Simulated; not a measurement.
# The 1T-PtTe2 bilayer (AA) between two gates, part 3 of 3

How do the bands of the 1T-PtTe2 bilayer (AA) follow a displacement field between two gates?

Plane-wave DFT, PBE-D3(BJ), built-in PAW.

So far. Step 7 (Gated layer, displacement field 3.62 V/nm): There is no gap.

### 8. Gated layer, displacement field -1.81 V/nm

input.yaml reads:

```yaml
crystal:
  lattice:
    - [4.0091513639, 0.0, 0.0]
    - [-2.004575682, 3.4720269288, 0.0]
    - [0.0, 0.0, 46.1754500283]
  atoms:
    - { symbol: Te, position: [0.6666666667, 0.3333333333, 0.4136397152] }
    - { symbol: Pt, position: [0.0, 0.0, 0.4442262737] }
    - { symbol: Te, position: [0.3333333333, 0.6666666667, 0.4736417183] }
    - { symbol: Te, position: [0.6666666667, 0.3333333333, 0.5263582817] }
    - { symbol: Pt, position: [0.0, 0.0, 0.5557737263] }
    - { symbol: Te, position: [0.3333333333, 0.6666666667, 0.5863602848] }
  periodic: [true, true, false]
  symmetry: { detect: true }
kpoints:
  mp_grid: { grid: [24, 24, 1] }
  band_path:
    path: [[0, 0, 0], [0.5, 0, 0], [0.33333333, 0.33333333, 0], [0, 0, 0]]
    npoints: 16
hamiltonian:
  xc: pbe
  dispersion: d3bj
scf:
  occupations: { method: fermi_dirac, width: 0.02585 }
  convergence: { dr2_threshold: 1.0e-10 }
output:
  forces: true
  eigenvalues: true
  dos: { projected: true, e_range: [-3, 3], de: 0.01 }
  write_potential: true
  write_density: true
  volumetric_format: npy
  elf: true
external_charges:
  - { charge: 0, barrier: 10, axis: 3, height: 30.575, sigma: 0.25 }
  - { charge: 0.01392, axis: 3, height: 32.075, sigma: 0.5 }
  - { charge: 0, barrier: 10, axis: 3, height: 15.6, sigma: 0.25 }
  - { charge: -0.01392, axis: 3, height: 14.1, sigma: 0.5 }
```

Launch:

```console
> dft run input.yaml --threads 4 --pin off --max-ram 16384MiB --backend cpu --events-out ev --progress --plain --runs-dir out
```

Numbers of over 12 decimals in the logs are rounded to 6 here.

Log:

```text
[...]
Crystal: 6 atoms, lattice volume = 642.757 Å³
Basis set: ecut = 420 eV, 12635 PW (Γ), exchange–correlation on 54×54×640 points (8 copies of the dense FFT grid, shifted against one another)
Bands: 60, of which v1, the nominal top of the filled ones, is band 50 counted from 1 (49 counted from 0)
Symmetry: 6 space group operations
k-points: 61 of 576 (time reversal used)
[...]
--- Band table (eV; the first three rows and the last of 61) ---
  k-point 0: bands = [... 46 lower, -5.1532, -4.6994, -4.6994, -3.8644, -2.8364, -2.8364, -2.1876, -2.1876, ... 6 higher]
  k-point 1: bands = [... 46 lower, -5.1709, -4.7796, -4.7087, -3.7783, -2.9796, -2.8742, -2.3408, -2.2037, ... 6 higher]
  k-point 2: bands = [... 46 lower, -5.2264, -4.9811, -4.7417, -3.7668, -3.1426, -2.9695, -2.7041, -2.2483, ... 6 higher]
  k-point 60: bands = [... 46 lower, -6.7505, -6.7505, -6.1973, -6.1784, -4.1441, -4.1265, -2.6603, -2.6532, ... 6 higher]
[key lines of the parts left out:]
SCF converged after 12 iterations
Free energy (F): -52970.687929 eV
Fermi energy:    -4.163961 eV
```

It took 2.4 min on 4 threads of Arm Neoverse V1, shared host; peak memory 2.4 GiB; 9.5 min of CPU time.

There is no gap.

### 9. The series together

This step: plane-wave DFT, PBE-D3(BJ), built-in PAW; response to a displacement field between two gates.

The potential behind each gate is read from every run and counted from the uncharged case.

This step gave:

```yaml
electrostatic_distance_between_the_gates: 7.470 Å
geometric_distance_between_the_gates: 17.98 Å
```

Electron's potential behind the upper gate less behind the lower, less the value without field. The step of the electron's potential energy between the gates by displacement field D/eps0:

| displacement field D/eps0 (V/nm) | step of the electron's potential energy between the gates (eV) |
| --- | --- |
| -1.81 | -1.35 |
| 0.00 | 0 |
| 0.90 | 0.676 |
| 1.81 | 1.35 |
| 2.71 | 2.03 |
| 3.62 | 2.70 |

By hand: 3.62 V/nm over the 17.98 Å between the sheets would give 6.51 V in vacuum; the run has 2.70 V, as over 7.47 Å.

### 10. Varying the input

This step: plane-wave DFT, PBE-D3(BJ), built-in PAW.

An input spoilt on purpose, to show how the run answers: it repeats the earlier run at 0.905 V/nm with crystal.atoms[2].position to [0.0, 0.0, 0.55577373], and scf.max_iter set to 50.

Changes to input.yaml since step 8:

```diff
@@ -8,3 +8,3 @@
     - { symbol: Pt, position: [0.0, 0.0, 0.4442262737] }
-    - { symbol: Te, position: [0.3333333333, 0.6666666667, 0.4736417183] }
+    - { symbol: Te, position: [0.0, 0.0, 0.55577373] }
     - { symbol: Te, position: [0.6666666667, 0.3333333333, 0.5263582817] }
@@ -25,2 +25,3 @@
   convergence: { dr2_threshold: 1.0e-10 }
+  max_iter: 50
 output:
@@ -28,3 +29,2 @@
   eigenvalues: true
-  dos: { projected: true, e_range: [-3, 3], de: 0.01 }
   write_potential: true
@@ -32,7 +32,6 @@
   volumetric_format: npy
-  elf: true
 external_charges:
   - { charge: 0, barrier: 10, axis: 3, height: 30.575, sigma: 0.25 }
-  - { charge: 0.01392, axis: 3, height: 32.075, sigma: 0.5 }
+  - { charge: -0.00696, axis: 3, height: 32.075, sigma: 0.5 }
   - { charge: 0, barrier: 10, axis: 3, height: 15.6, sigma: 0.25 }
-  - { charge: -0.01392, axis: 3, height: 14.1, sigma: 0.5 }
+  - { charge: 0.00696, axis: 3, height: 14.1, sigma: 0.5 }
```

Log:

```text
Error: atoms 2 (Te) and 4 (Pt) coincide: fractional positions [0.0, 0.0, 0.55577373] and [0.0, 0.0, 0.5557737263] are 1.71e-7 Å apart, within the symmetry tolerance 1e-5 (fractional) on every axis — remove the duplicate or separate the sites (indices count the expanded atom list at the failing check: the typed cell's during the `space_group:` round-trip, otherwise the final one with `supercell:` and `defects:` applied)
```

Wall time 0.03 s (4 threads); peak memory 0.035 GiB.

The input was rejected at the start.

The program's message: “Error: atoms 2 (Te) and 4 (Pt) coincide: fractional positions [0.0, 0.0, 0.55577373] and [0.0, 0.0, 0.5557737263] are 1.71e-7 Å apart, within the symmetry tolerance 1e-5 (fractional) on every axis — r …”

The fault put into the input: atoms that overlap.

### 11. The same run with other settings

Another changed input: it repeats the earlier run at 0.905 V/nm with accuracy to medium, scf.mixing.algorithm to msr1 and scf.mixing.beta to 0.1.

Changes to input.yaml since step 10:

```diff
@@ -8,3 +8,3 @@
     - { symbol: Pt, position: [0.0, 0.0, 0.4442262737] }
-    - { symbol: Te, position: [0.0, 0.0, 0.55577373] }
+    - { symbol: Te, position: [0.3333333333, 0.6666666667, 0.4736417183] }
     - { symbol: Te, position: [0.6666666667, 0.3333333333, 0.5263582817] }
@@ -25,3 +25,3 @@
   convergence: { dr2_threshold: 1.0e-10 }
-  max_iter: 50
+  mixing: { algorithm: msr1, beta: 0.1 }
 output:
@@ -37 +37,2 @@
   - { charge: 0.00696, axis: 3, height: 14.1, sigma: 0.5 }
+accuracy: medium
```

Log:

```text
[...]
Crystal: 6 atoms, lattice volume = 642.757 Å³
Basis set: ecut = 420 eV, 12635 PW (Γ), exchange–correlation on 54×54×640 points (8 copies of the dense FFT grid, shifted against one another)
Bands: 60, of which v1, the nominal top of the filled ones, is band 50 counted from 1 (49 counted from 0)
Symmetry: 6 space group operations
k-points: 61 of 576 (time reversal used)
[...]
SCF iter   1: F=—  HF=-52971.501474 eV  |F-HF|=—  |Δ(HF+E_count)|=         —  Δρ=2.75e-2  dr2=4.31e0  ethr=3.10e-3  ⟨swp⟩=21.5  Hψ=27828  notcnv=0  defer=4
[...]
SCF iter  12: F=-52970.694454 eV  HF=-52970.694454 eV  |F-HF|=1.56e-9  |Δ(HF+E_count)|=   2.21e-9  Δρ=4.64e-8  dr2=3.98e-11  ethr=1.00e-12  ⟨swp⟩=28.0  Hψ=32894  notcnv=0
SCF 1 converged in 12 iterations: F = -52970.694454 eV  dr2 = 3.98e-11
[...]
SCF converged after 12 iterations
Free energy (F): -52970.694454 eV
[...]
Internal energy: -52970.689427 eV  (E = F + TS)
E sigma→0 (E₀):  -52970.691941 eV
Entropy (-TS):   -0.005027 eV (-0.838 meV/atom)
Fermi energy:    -4.162034 eV
[...]
--- Forces (eV/Å), atoms and charges each counted from 1 ---
  atom   1  Te    -0.00000000    -0.00000000     0.01589045
  atom   2  Pt    -0.00000000     0.00000000     0.00683392
  atom   3  Te    -0.00000000     0.00000000     0.00752745
  atom   4  Te    -0.00000000     0.00000000    -0.00145563
  atom   5  Pt     0.00000000     0.00000000    -0.01003919
  atom   6  Te    -0.00000000    -0.00000000    -0.01679687
  external charge   1     0.00000000     0.00000000     0.01747826
  external charge   2     0.00000000     0.00000000    -0.00031531
  external charge   3     0.00000000     0.00000000    -0.01943846
  external charge   4     0.00000000     0.00000000     0.00031433
  max |Σ_I F_I| component, the external charges' with the atoms': 1.06e-6 eV/Å
--- Band table (eV; the first three rows and the last of 61) ---
  k-point 0: bands = [... 46 lower, -5.1513, -4.6977, -4.6977, -3.8626, -2.8345, -2.8345, -2.1860, -2.1860, ... 6 higher]
  k-point 1: bands = [... 46 lower, -5.1690, -4.7780, -4.7070, -3.7765, -2.9777, -2.8724, -2.3391, -2.2021, ... 6 higher]
  k-point 2: bands = [... 46 lower, -5.2245, -4.9798, -4.7400, -3.7650, -3.1407, -2.9677, -2.7025, -2.2466, ... 6 higher]
  k-point 60: bands = [... 46 lower, -6.7486, -6.7486, -6.1910, -6.1815, -4.1379, -4.1291, -2.6568, -2.6533, ... 6 higher]
```

Elapsed: 2.2 min, on 4 threads; peak memory 2.1 GiB; 8.8 min of CPU time.

This step gave:

```
energy at zero smearing                                                             : -52970.6919 eV
potential beyond the upper barrier and gate, less the barrier, from the Fermi level : 4.5 eV
```

The electronic bands at the labelled points (eV, zero at the Fermi level):

| point | band 47 | band 48 | band 49 | band 50 | band 51 | band 52 | band 53 | band 54 |
| --- | --- | --- | --- | --- | --- | --- | --- | --- |
| Γ | -0.99 | -0.54 | -0.54 | 0.30 | 1.33 | 1.33 | 1.98 | 1.98 |
| halfway | -1.67 | -1.55 | -1.17 | -0.58 | -0.02 | 0.86 | 1.32 | 1.80 |
| M | -3.09 | -2.75 | -2.47 | -1.48 | 0.58 | 0.86 | 1.48 | 1.98 |
| halfway | -2.81 | -2.44 | -2.08 | -1.63 | 0.38 | 0.62 | 0.88 | 1.80 |
| K | -2.59 | -2.59 | -2.03 | -2.02 | 0.02 | 0.03 | 1.51 | 1.51 |
| halfway | -1.70 | -1.62 | -1.42 | -0.77 | 0.40 | 0.66 | 0.72 | 1.79 |
| Γ | -0.99 | -0.54 | -0.54 | 0.30 | 1.33 | 1.33 | 1.98 | 1.98 |

| quantity | this run | earlier run | difference |
| --- | --- | --- | --- |
| potential beyond the upper barrier and gate, less the barrier, from the Fermi level (eV) | 4.5 | 4.5 | 0 |

Nothing in the table moves by 0.01 in its unit.

### 12. What came out

```json
{
 "gap with uncharged gates": "none",
 "electrostatic distance between the gates": "7.47 Å",
 "geometric distance between the gates": "18.0 Å",
 "gap at 3.62 V/nm": "none"
}
```

What this shows: The stack has no gap, with or without a field of 3.6 V/nm. The layers screen the field: the voltage is that of a vacuum gap 10.5 Å narrower than the real distance. The gates are charged sheets behind model barriers, not atoms. Gaps are the smaller of those on the path and on the mesh; band edges between these points would make them smaller still. The main runs have no spin polarisation; a magnetic state could lie lower and would change these results. Spin-orbit coupling is left out, which matters for the bands of elements this heavy. After relaxation neighbouring layers come as close as 2.4 Å along the normal, so they are bonded in part and no longer a van der Waals stack.

[Logs are printed without paths, hosts, clocks, repeated set-up lines and the standing remarks that a program may print on its own settings, such as how far it seeks lower states.]

[Hosts, paths, dates, database ids (printed as entryN), source tags and the programs' standing remarks are cut or masked in the printed files.]

[Maps of the electrostatic potential energy from the program leave out the sawtooth potential of an applied field or a dipole correction, so their vacuum need not be flat; planar profiles and work functions include it.]
